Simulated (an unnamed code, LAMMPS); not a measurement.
# Glassy Na2MgSi3O8 (112 atoms) in motion, part 3 of 3

Aim: follow glassy Na2MgSi3O8 (112 atoms) for a short time with forces from DFT, then look at structure and electrons in the last frame.

unnamed code; Kohn-Sham DFT, LDA, PAW (set soft_2), plane waves.

The cell: 8 Mg, 16 Na, 64 O and 24 Si. The quench rate of 10 K/ps far exceeds what a furnace or splat quench reaches. The network of bonds at the start is that of the classical potential that made the cell. Sampling is at Γ alone, for a cell whose shortest periodic width is 11 Å.

So far, density (g/cm³): step 5 (distances and neighbours late in the run) 2.59.

### Step 6. Single point at the last frame

The last frame is solved again with fuller output, to read the electronic structure of a thermally displaced geometry.

The input, input.yaml:

```yaml
crystal:
  lattice:
    - [11.31113, 0.0, 0.0]
    - [0.0, 11.31113, 0.0]
    - [0.0, 0.0, 11.31113]
  atoms:
    - { symbol: Mg, position: [0.40675, 0.71697, 0.057] }
    - { symbol: Mg, position: [0.97802, 0.3505, 0.14006] }
    - { symbol: Mg, position: [0.51774, 0.37654, 0.45717] }
    - { symbol: Mg, position: [0.86534, 0.32207, 0.85372] }
    - { symbol: Mg, position: [0.20696, 0.86232, 0.24717] }
    - { symbol: Mg, position: [0.283, 0.28141, 0.507] }
    - { symbol: Mg, position: [0.46167, 0.96124, 0.18204] }
    - { symbol: Mg, position: [0.73363, 0.07218, 0.82032] }
    - { symbol: Na, position: [0.89955, 0.67451, 0.13863] }
    - { symbol: Na, position: [0.43603, 0.17937, 0.95753] }
    - { symbol: Na, position: [0.11217, 0.30598, 0.31109] }
    - { symbol: Na, position: [0.97993, 0.93925, 0.27317] }
    - { symbol: Na, position: [0.06634, 0.00341, 0.79891] }
    - { symbol: Na, position: [0.12932, 0.80946, 0.56566] }
    - { symbol: Na, position: [0.184, 0.26053, 0.82387] }
    - { symbol: Na, position: [0.7498, 0.10375, 0.10798] }
    - { symbol: Na, position: [0.71696, 0.45304, 0.20913] }
    - { symbol: Na, position: [0.37443, 0.47654, 0.82776] }
    - { symbol: Na, position: [0.48001, 0.26508, 0.19174] }
    - { symbol: Na, position: [0.99931, 0.10104, 0.05325] }
    - { symbol: Na, position: [0.74044, 0.39021, 0.52399] }
    - { symbol: Na, position: [0.67695, 0.79302, 0.17143] }
    - { symbol: Na, position: [0.36206, 0.99944, 0.44861] }
    - { symbol: Na, position: [0.90117, 0.92227, 0.61125] }
    - { symbol: O, position: [0.52356, 0.0055, 0.68013] }
    - { symbol: O, position: [0.76649, 0.67119, 0.49017] }
    - { symbol: O, position: [0.74052, 0.64956, 0.75632] }
    - { symbol: O, position: [0.01633, 0.49777, 0.20669] }
    - { symbol: O, position: [0.0806, 0.72808, 0.23711] }
    - { symbol: O, position: [0.31274, 0.05079, 0.73931] }
    - { symbol: O, position: [0.39897, 0.61314, 0.26529] }
    - { symbol: O, position: [0.54825, 0.23174, 0.37105] }
    - { symbol: O, position: [0.36348, 0.40582, 0.40521] }
    - { symbol: O, position: [0.85212, 0.74869, 0.95008] }
    - { symbol: O, position: [0.65245, 0.83107, 0.62159] }
    - { symbol: O, position: [0.98329, 0.60616, 0.41252] }
    - { symbol: O, position: [0.56031, 0.41733, 0.85275] }
    - { symbol: O, position: [0.4195, 0.90177, 0.86915] }
    - { symbol: O, position: [0.62813, 0.81577, 0.84844] }
    - { symbol: O, position: [0.29061, 0.60132, 0.64605] }
    - { symbol: O, position: [0.58478, 0.72618, 0.34298] }
    - { symbol: O, position: [0.16321, 0.94544, 0.41052] }
    - { symbol: O, position: [0.4018, 0.17408, 0.55824] }
    - { symbol: O, position: [0.47956, 0.21256, 0.77123] }
    - { symbol: O, position: [0.87244, 0.98579, 0.87545] }
    - { symbol: O, position: [0.88446, 0.49782, 0.58701] }
    - { symbol: O, position: [0.09062, 0.01282, 0.61092] }
    - { symbol: O, position: [0.36032, 0.08126, 0.12377] }
    - { symbol: O, position: [0.59369, 0.04798, 0.22777] }
    - { symbol: O, position: [0.14931, 0.49366, 0.79168] }
    - { symbol: O, position: [0.60693, 0.02769, 0.94752] }
    - { symbol: O, position: [0.39859, 0.72423, 0.48033] }
    - { symbol: O, position: [0.52125, 0.84782, 0.05924] }
    - { symbol: O, position: [0.59942, 0.99992, 0.45234] }
    - { symbol: O, position: [0.62675, 0.50207, 0.39398] }
    - { symbol: O, position: [0.70986, 0.55555, 0.96496] }
    - { symbol: O, position: [0.26168, 0.78758, 0.0674] }
    - { symbol: O, position: [0.95626, 0.73654, 0.6115] }
    - { symbol: O, position: [0.38182, 0.85114, 0.28077] }
    - { symbol: O, position: [0.75227, 0.15602, 0.38688] }
    - { symbol: O, position: [0.29604, 0.44425, 0.16652] }
    - { symbol: O, position: [0.32906, 0.82681, 0.6634] }
    - { symbol: O, position: [0.31412, 0.34494, 0.95531] }
    - { symbol: O, position: [0.17208, 0.10094, 0.96455] }
    - { symbol: O, position: [0.8941, 0.27271, 0.01262] }
    - { symbol: O, position: [0.76564, 0.63506, 0.25945] }
    - { symbol: O, position: [0.59365, 0.35523, 0.62064] }
    - { symbol: O, position: [0.84495, 0.92959, 0.11386] }
    - { symbol: O, position: [0.10589, 0.43058, 0.00398] }
    - { symbol: O, position: [0.97465, 0.32605, 0.72004] }
    - { symbol: O, position: [0.19661, 0.54118, 0.36124] }
    - { symbol: O, position: [0.1957, 0.85652, 0.84017] }
    - { symbol: O, position: [0.0992, 0.45224, 0.55897] }
    - { symbol: O, position: [0.17272, 0.17743, 0.44898] }
    - { symbol: O, position: [0.14594, 0.01344, 0.18539] }
    - { symbol: O, position: [0.97038, 0.07472, 0.4198] }
    - { symbol: O, position: [0.71095, 0.253, 0.80443] }
    - { symbol: O, position: [0.29221, 0.37432, 0.66185] }
    [... 28 atom lines left out ...]
    - { symbol: Si, position: [0.89338, 0.18783, 0.38867] }
    - { symbol: Si, position: [0.22186, 0.1025, 0.09951] }
    - { symbol: Si, position: [0.11029, 0.05614, 0.47575] }
    - { symbol: Si, position: [0.31502, 0.49572, 0.30082] }
    - { symbol: Si, position: [0.80526, 0.62163, 0.88786] }
    - { symbol: Si, position: [0.59269, 0.3089, 0.75247] }
kpoints:
  mp_grid: { grid: [1, 1, 1] }
hamiltonian:
  xc: lda
scf:
  occupations: { method: fixed }
output:
  forces: true
  stress: true
  populations: true
  dos:
    method: { smearing: { sigma: 0.1 } }
    de: 0.1
    projected: { site_lists: { Mg: [Mg], Na: [Na], O: [O], Si: [Si] } }
  eigenvalues: true
  write_density: true
  write_potential: true
  volumetric_format: npy
  elf: true
```

Run with:

```bash
$ dft run input.yaml --threads 4 --pin off --max-ram 8192MiB --backend cpu --events-out ev --progress --plain --runs-dir out
```

Log:

```text
[...]
Crystal: 112 atoms, lattice volume = 1447.165 Å³
Basis set: ecut = 420 eV, 28353 PW (Γ)
Bands: 464, of which v1, the nominal top of the filled ones, is band 352 counted from 1 (351 counted from 0)
Symmetry: 1 space group operations
[...]
k-points: 1
[...]
SCF iter   1: F=—  HF=-88945.115887 eV  |F-HF|=—  |Δ(HF+E_count)|=         —  Δρ=1.40e-2  dr2=2.53e0  ethr=1.77e-3  ⟨swp⟩=4.0  Hψ=1678  notcnv=0  defer=107
[...]
SCF iter  11: F=-88944.301027 eV  HF=-88944.301027 eV  |F-HF|=1.06e-8  |Δ(HF+E_count)|=   6.12e-8  Δρ=1.48e-6  dr2=2.91e-8  ethr=1.42e-11  ⟨swp⟩=20.0  Hψ=3964  notcnv=0
SCF 1 converged in 11 iterations: F = -88944.301027 eV  dr2 = 2.91e-8
[...]
SCF converged after 11 iterations
Free energy (F): -88944.301027 eV
[...]
Internal energy: -88944.301027 eV  (E = F + TS)
E sigma→0 (E₀):  -88944.301027 eV
Fermi energy:    4.157223 eV
[...]
--- Forces (eV/Å), atoms counted from 1 ---
  atom   1  Mg     0.70047131    -0.32434654     0.40764897
  atom   2  Mg    -0.84380804    -1.00109885    -1.53264471
  atom   3  Mg     1.37795483    -0.31179101     0.75159803
  atom   4  Mg    -0.19461164    -0.32176322     0.40452798
  atom   5  Mg    -0.69277729     0.02804376    -0.08650237
  atom   6  Mg     0.74151091     0.52988035     1.29251939
  atom   7  Mg     0.17706554     0.31723279    -1.06040713
  atom   8  Mg    -0.26380619     0.15245263    -0.14070688
  atom   9  Na     0.68017573    -0.02341892     0.05820390
  atom  10  Na     0.04194415    -0.00895722    -0.10381296
  atom  11  Na    -0.03993387    -0.05197242     1.25333662
  atom  12  Na    -0.08651377    -0.13097889    -0.22691396
  atom  13  Na    -0.07845304     0.40874071     0.39318590
  atom  14  Na    -0.00947526     0.21276754    -0.06304271
[...]
atom 111  Si     0.17920425     2.23814587    -1.96286004
  atom 112  Si    -1.31804896     1.40270870     1.21744801
  max |Σ_I F_I| component: 9.95e-5 eV/Å
--- Stress (GPa, compression-positive) ---
       -0.365138      -1.439258      -1.457148
       -1.439258      -6.406731       1.245616
       -1.457148       1.245616      -3.874417
  P = ⅓ Tr σ = -3.5488 GPa (-35.488 kbar)
--- Band table (eV) ---
[...]
--- Löwdin populations: 112 sites ---
  site symbol       q [e]
     0     Mg      8.3644
     1     Mg      8.4021
     2     Mg      8.3871
[...]
111     Si      2.3959
  spilling = 0.010121 (of n_electrons = 704.000000)
```

It took 31 s on 4 threads of Arm Neoverse V2, shared host; peak memory 2 GiB.

The run gave:

```
free energy                                      : -88944.3010 eV
free energy per atom                             : -794.1455 eV/atom
SCF cycles                                       : 11
pressure                                         : -3.549 GPa
r.m.s. force component                           : 0.8746 eV/Å
longest force                                    : 3.604 eV/Å
Fermi energy                                     : 4.157 eV
gap (highest filled to lowest empty level) : 2.672 eV
spilling of the projection                       : 0.01012
```

Neighbours are counted within 2.16 Å (O-Si), 2.73 Å (O-Na), 2.75 Å (O-Mg), the cutoffs taken from the dynamics.

Length of the force by element and coordination:

| element | coordination | atoms | mean length of the force (eV/Å) | spread | least | most |
| --- | --- | --- | --- | --- | --- | --- |
| Mg | all | 8 | 1.10 | 0.550 | 0.336 | 2.02 |
| Mg | 4 | 6 | 1.01 | 0.478 | 0.336 | 1.60 |
| Mg | 5 | 2 | 1.36 | 0.658 | 0.699 | 2.02 |
| Na | all | 16 | 0.442 | 0.285 | 0.112 | 1.25 |
| Na | 3 | 4 | 0.288 | 0.0969 | 0.178 | 0.405 |
| Na | 4 | 9 | 0.512 | 0.337 | 0.112 | 1.26 |
| Na | 5 | 2 | 0.481 | 0.205 | 0.276 | 0.686 |
| Na | 6 | 1 | 0.342 | 0 | 0.342 | 0.342 |
| O | all | 64 | 1.29 | 0.653 | 0.215 | 3.06 |
| O | 2 | 17 | 1.37 | 0.670 | 0.242 | 2.61 |
| O | 3 | 30 | 1.13 | 0.558 | 0.215 | 2.26 |
| O | 4 | 15 | 1.39 | 0.675 | 0.338 | 3.06 |
| O | 5 | 2 | 2.25 | 0.574 | 1.67 | 2.82 |
| Si | all | 24 | 1.97 | 0.750 | 0.804 | 3.60 |

Löwdin charges by element and coordination (they lack the spilled electrons, 0.064 e an atom on average):

| element | coordination | atoms | mean charge (e) | spread | least | most |
| --- | --- | --- | --- | --- | --- | --- |
| Mg | all | 8 | 1.61 | 0.0121 | 1.60 | 1.64 |
| Mg | 4 | 6 | 1.62 | 0.0112 | 1.60 | 1.64 |
| Mg | 5 | 2 | 1.60 | 4.0e-4 | 1.60 | 1.60 |
| Na | all | 16 | 0.779 | 0.0131 | 0.755 | 0.803 |
| Na | 3 | 4 | 0.772 | 0.0123 | 0.755 | 0.790 |
| Na | 4 | 9 | 0.782 | 0.0087 | 0.772 | 0.798 |
| Na | 5 | 2 | 0.769 | 0.0138 | 0.755 | 0.783 |
| Na | 6 | 1 | 0.803 | 0 | 0.803 | 0.803 |
| O | all | 64 | -0.892 | 0.121 | -1.30 | -0.740 |
| O | 2 | 17 | -0.784 | 0.0517 | -0.984 | -0.740 |
| O | 3 | 30 | -0.906 | 0.128 | -1.30 | -0.769 |
| O | 4 | 15 | -0.974 | 0.0702 | -1.06 | -0.784 |
| O | 5 | 2 | -0.987 | 0.0358 | -1.02 | -0.952 |
| Si | all | 24 | 1.62 | 0.0583 | 1.49 | 1.73 |

Density of states as counts of states in windows of 1 eV (from the Fermi level), total and the larger projections:

| from (eV) | to (eV) | total | O p | Si p |
| --- | --- | --- | --- | --- |
| -14 | -12 | 0.0 | 0.0 | 0.0 |
| -12 | -11 | 2.1 | 1.4 | 0.1 |
| -11 | -10 | 5.3 | 3.5 | 0.3 |
| -10 | -9 | 12.3 | 8.4 | 1.1 |
| -9 | -8 | 14.7 | 10.4 | 2.0 |
| -8 | -7 | 19.9 | 14.8 | 3.4 |
| -7 | -6 | 19.3 | 14.6 | 2.9 |
| -6 | -5 | 41.5 | 33.2 | 4.0 |
| -5 | -4 | 56.9 | 48.7 | 3.9 |
| -4 | -3 | 64.9 | 58.7 | 2.4 |
| -3 | -2 | 67.4 | 62.8 | 1.7 |
| -2 | -1 | 58.1 | 55.3 | 1.0 |
| -1 | 0 | 20.8 | 19.8 | 0.2 |
| 0 | 1 | 0.9 | 0.8 | 0.0 |
| 1 | 2 | 0.0 | 0.0 | 0.0 |
| 2 | 3 | 2.0 | 0.0 | 0.0 |
| 3 | 4 | 0.7 | 0.1 | 0.1 |
| 4 | 5 | 13.7 | 1.7 | 1.7 |

With fixed occupations the program's Fermi level is the highest filled level; weight inside the gap is the broadening of levels at its edges.

Between -26 and -14 eV lie 224 more states.

The stored curve holds about 608 of the 704 electrons; the rest, give or take the few that broadening carries across the Fermi level, lie in deeper levels below its range.

The levels nearest the highest filled one (over half full), pooled over k-points and spins:

| level less the highest filled one (eV) | occupation |
| --- | --- |
| -0.649 | 2 |
| -0.517 | 2 |
| -0.498 | 2 |
| -0.371 | 2 |
| -0.0559 | 2 |
| 0 | 2 |
| 2.67 | 0 |
| 4.06 | 0 |
| 4.26 | 0 |
| 4.40 | 0 |
| 4.43 | 0 |
| 4.61 | 0 |

ELF in the ac plane at fractional y = 0.390, with atoms of Mg and Na and O and Si within 0.2 Å of it. It is the smooth field of the valence electrons, not physical close to the nuclei.

Ten even steps from '0' (0.00) to '9' (0.84), each cell a mean:
```
16999724899983001222110000133210
03676213799972025665310000000000
00111001577420059999620000000000
00011100010000169879720000011000
31013310000000048999620110000134
74012211343100013454311100002588
85101126899840001244421000013689
84101259868972014789863000002579
23343248879971027999983000012223
16887324888730027999951331023212
27999621332100002578614565112211
24788510001232013211116446101232
11244200158997133430003664001232
00000000389889334420210000001111
00000000389789611101332000000000
00000000268998510001221000000000
00010000123454200000000000000000
21000001333210000000001210000001
23200013687630000121015640000001
21100025899850014686202420000012
31001125999740048999830000000134
10233212454200169958972000131012
15888731133210158979962000245310
28999942698751025787631000245420
```
Columns run along a (11.3 Å), rows up along c (11.3 Å). Atoms in or near the plane, at fractional coordinates: Mg at (0.52, 0.46), Na at (0.74, 0.52), O at (0.36, 0.41), O at (0.29, 0.66), O at (0.57, 0.09), Si at (0.23, 0.06), Si at (0.98, 0.59).

Electrostatic potential energy in the ac plane at fractional y = 0.390, with atoms of Mg and Na and O and Si within 0.2 Å of it. With pseudopotentials it is smooth inside the atoms' cores, unlike the true potential.

Values in eV, 13 rows by 16 columns, each cell a mean:
```
  7  -2   1   4  -5 -11   9   9   6   4   8   9   9   7   7   8
  6   7   7   8   8   6   7   9 -11 -19   8   9   5  -4  -3   5
  9   8   8   8   8   6   6   8  -3 -11   4   8   6   0   2   7
  6   8   6   4  -6   1   9   9   5  -1   3   8   8   8   7   2
-16   4   4  -1 -30 -13  10  10   7 -18   0   8   7   7  -2 -26
-26  -3   5   6   5   8   9   6   4  -6   2 -16 -16   4  -8 -37
  3   7   8   7   5   4   4 -12 -31  -6   3 -22 -21   5   6   1
  8   8   7   7   6 -27 -24  -9 -27  -4   7   6   6   8   9   9
  7   4   4   6   5  -3   0   7   6   8   9   8   8   8   9   9
  6   5   5   6   5   4   7   8   8   9   6   1   4   7   8   7
 -7   5   6   4  -4   1   8   8   9   8   6  -2   3   6   2 -16
-10   4  -5 -30 -22   4  10  10  -9 -31   4   8   8   8   2 -21
  6 -12 -16 -33 -22   4  10  10   1 -11   7  10  10  10   9   6
```
Columns run along a (11.3 Å; values clipped at the 3rd and 97th percentile), rows up along c (11.3 Å). Atoms in or near the plane, at fractional coordinates: Mg at (0.52, 0.46), Na at (0.74, 0.52), O at (0.36, 0.41), O at (0.29, 0.66), O at (0.57, 0.09), Si at (0.23, 0.06), Si at (0.98, 0.59).

Mean Löwdin charges: Mg +1.61, Na +0.78, O -0.89, Si +1.62 e (they miss 1.0 % of the electrons, so they add up to more than the cell's charge).

The surroundings of Mg6, one of the 8 Mg atoms, nearest first, numbered as they follow in the input and with coordinates relative to it.

| atom | x | y | z | distance (Å) | bonds | Löwdin charge (e) | Fx | Fy | Fz (eV/Å) |
| --- | --- | --- | --- | --- | --- | --- | --- | --- | --- |
| Mg6 | 0.00 | 0.00 | 0.00 | 0.00 | 4 | 1.62 | 0.74 | 0.53 | 1.29 |
| O74 | -1.25 | -1.18 | -0.66 | 1.84 | 3 | -1.04 | 0.42 | 1.22 | -0.49 |
| O43 | 1.34 | -1.21 | 0.58 | 1.90 | 3 | -0.98 | 0.20 | -1.11 | -0.26 |
| O33 | 0.91 | 1.41 | -1.15 | 2.03 | 3 | -1.03 | -0.80 | 0.44 | -1.77 |
| O78 | 0.10 | 1.05 | 1.75 | 2.05 | 4 | -0.97 | 0.33 | -1.24 | -0.30 |
| O73 | -2.08 | 1.93 | 0.59 | 2.90 | 2 | -0.76 | 1.65 | -0.21 | 1.38 |
| Mg3 | 2.66 | 1.08 | -0.56 | 2.92 | 4 | 1.61 | 1.38 | -0.31 | 0.75 |
| Na11 | -1.93 | 0.28 | -2.22 | 2.95 | 4 | 0.77 | -0.04 | -0.05 | 1.25 |
| Si103 | -0.86 | 2.26 | 1.74 | 2.98 | 4 | 1.62 | -1.17 | 0.37 | -1.62 |

The column of bonds counts only the pairs O-Si within 2.16 Å, O-Na within 2.73 Å, O-Mg within 2.75 Å; other neighbours, such as metal atoms beside each other in a compound, aren't counted, and periodic images can show an atom twice.

### Step 7. What came out

| Property | Result |
| --- | --- |
| mean temperature, second half | 376.2 K |
| temperature swing, second half | 32.69 K |
| slope of the conserved energy against time, by least squares | -0.2848 meV/atom/ps |
| free energy per atom | -794.1455 eV/atom |
| pressure | -3.549 GPa |
| r.m.s. force component | 0.8746 eV/Å |
| gap (highest filled to lowest empty level) | 2.672 eV |
| wall time of the 3 DFT runs | 32 min |

What this shows: Over the second half of 198 fs the temperature averages 376 K, falling from about 406 to 337 K (means over the first and last quarter of that half). The conserved energy stays within 0.18 meV/atom, peak to peak. The mean temperature of 376 K lies well off the 300 K of the input, so the thermostat hasn't yet brought the run to equilibrium. The count of bonds goes from 195 in the first frame to 194 in the last, by one set of cutoffs: 13 pairs passed out of them and 12 came within. The run spans 0.20 ps, too short for its means to be equilibrium values. Counting bonds as in the table, 75 % of Mg atoms have 4, 56 % of Na atoms have 4, 47 % of O atoms have 3 and all Si atoms have 4 bonded neighbours. 52 % of the oxygens bridge two formers (Si) and 47 % are non-bridging; 2 % join none.

Between filled and empty levels lie 2.67 eV (at Γ alone); a local or semilocal functional tends to put such gaps too low. In a disordered cell it changes from sample to sample, and tail or defect levels can set it.

Caveats: The network of bonds at the start is that of the classical potential that made the cell; in DFT 13 of its 195 bonded pairs passed out of the cutoffs and 12 came within them. The stress is far from hydrostatic: its diagonal is -0.4, -6.4, -3.9 GPa, compression counted positive. The pressure of -3.5 GPa is that of one thermal frame at a volume set beforehand, without the kinetic term.

Calculation beside experiment:

| quantity | measured | this cell | difference | method of the measurement |
| --- | --- | --- | --- | --- |
| number of O about Mg | 4.5 | 4.25 | -5.6 % | 25Mg MAS/3QMAS NMR (35.2 T) |

The cell differs from the measured neighbour counts by up to 5.6 %. The network comes from the model that made the cell; in DFT 13 of its 195 bonded pairs passed out of the cutoffs and 12 came within them. Our coordination numbers hang on a cutoff, and experiments count neighbours in their own ways.

[Logs are printed without paths, hosts, clocks, repeated set-up lines and the standing remarks that a program may print on its own settings, such as how far it seeks lower states.]

[Hosts, paths, dates, database ids (printed as entryN), source tags and the programs' standing remarks are cut or masked in the printed files.]
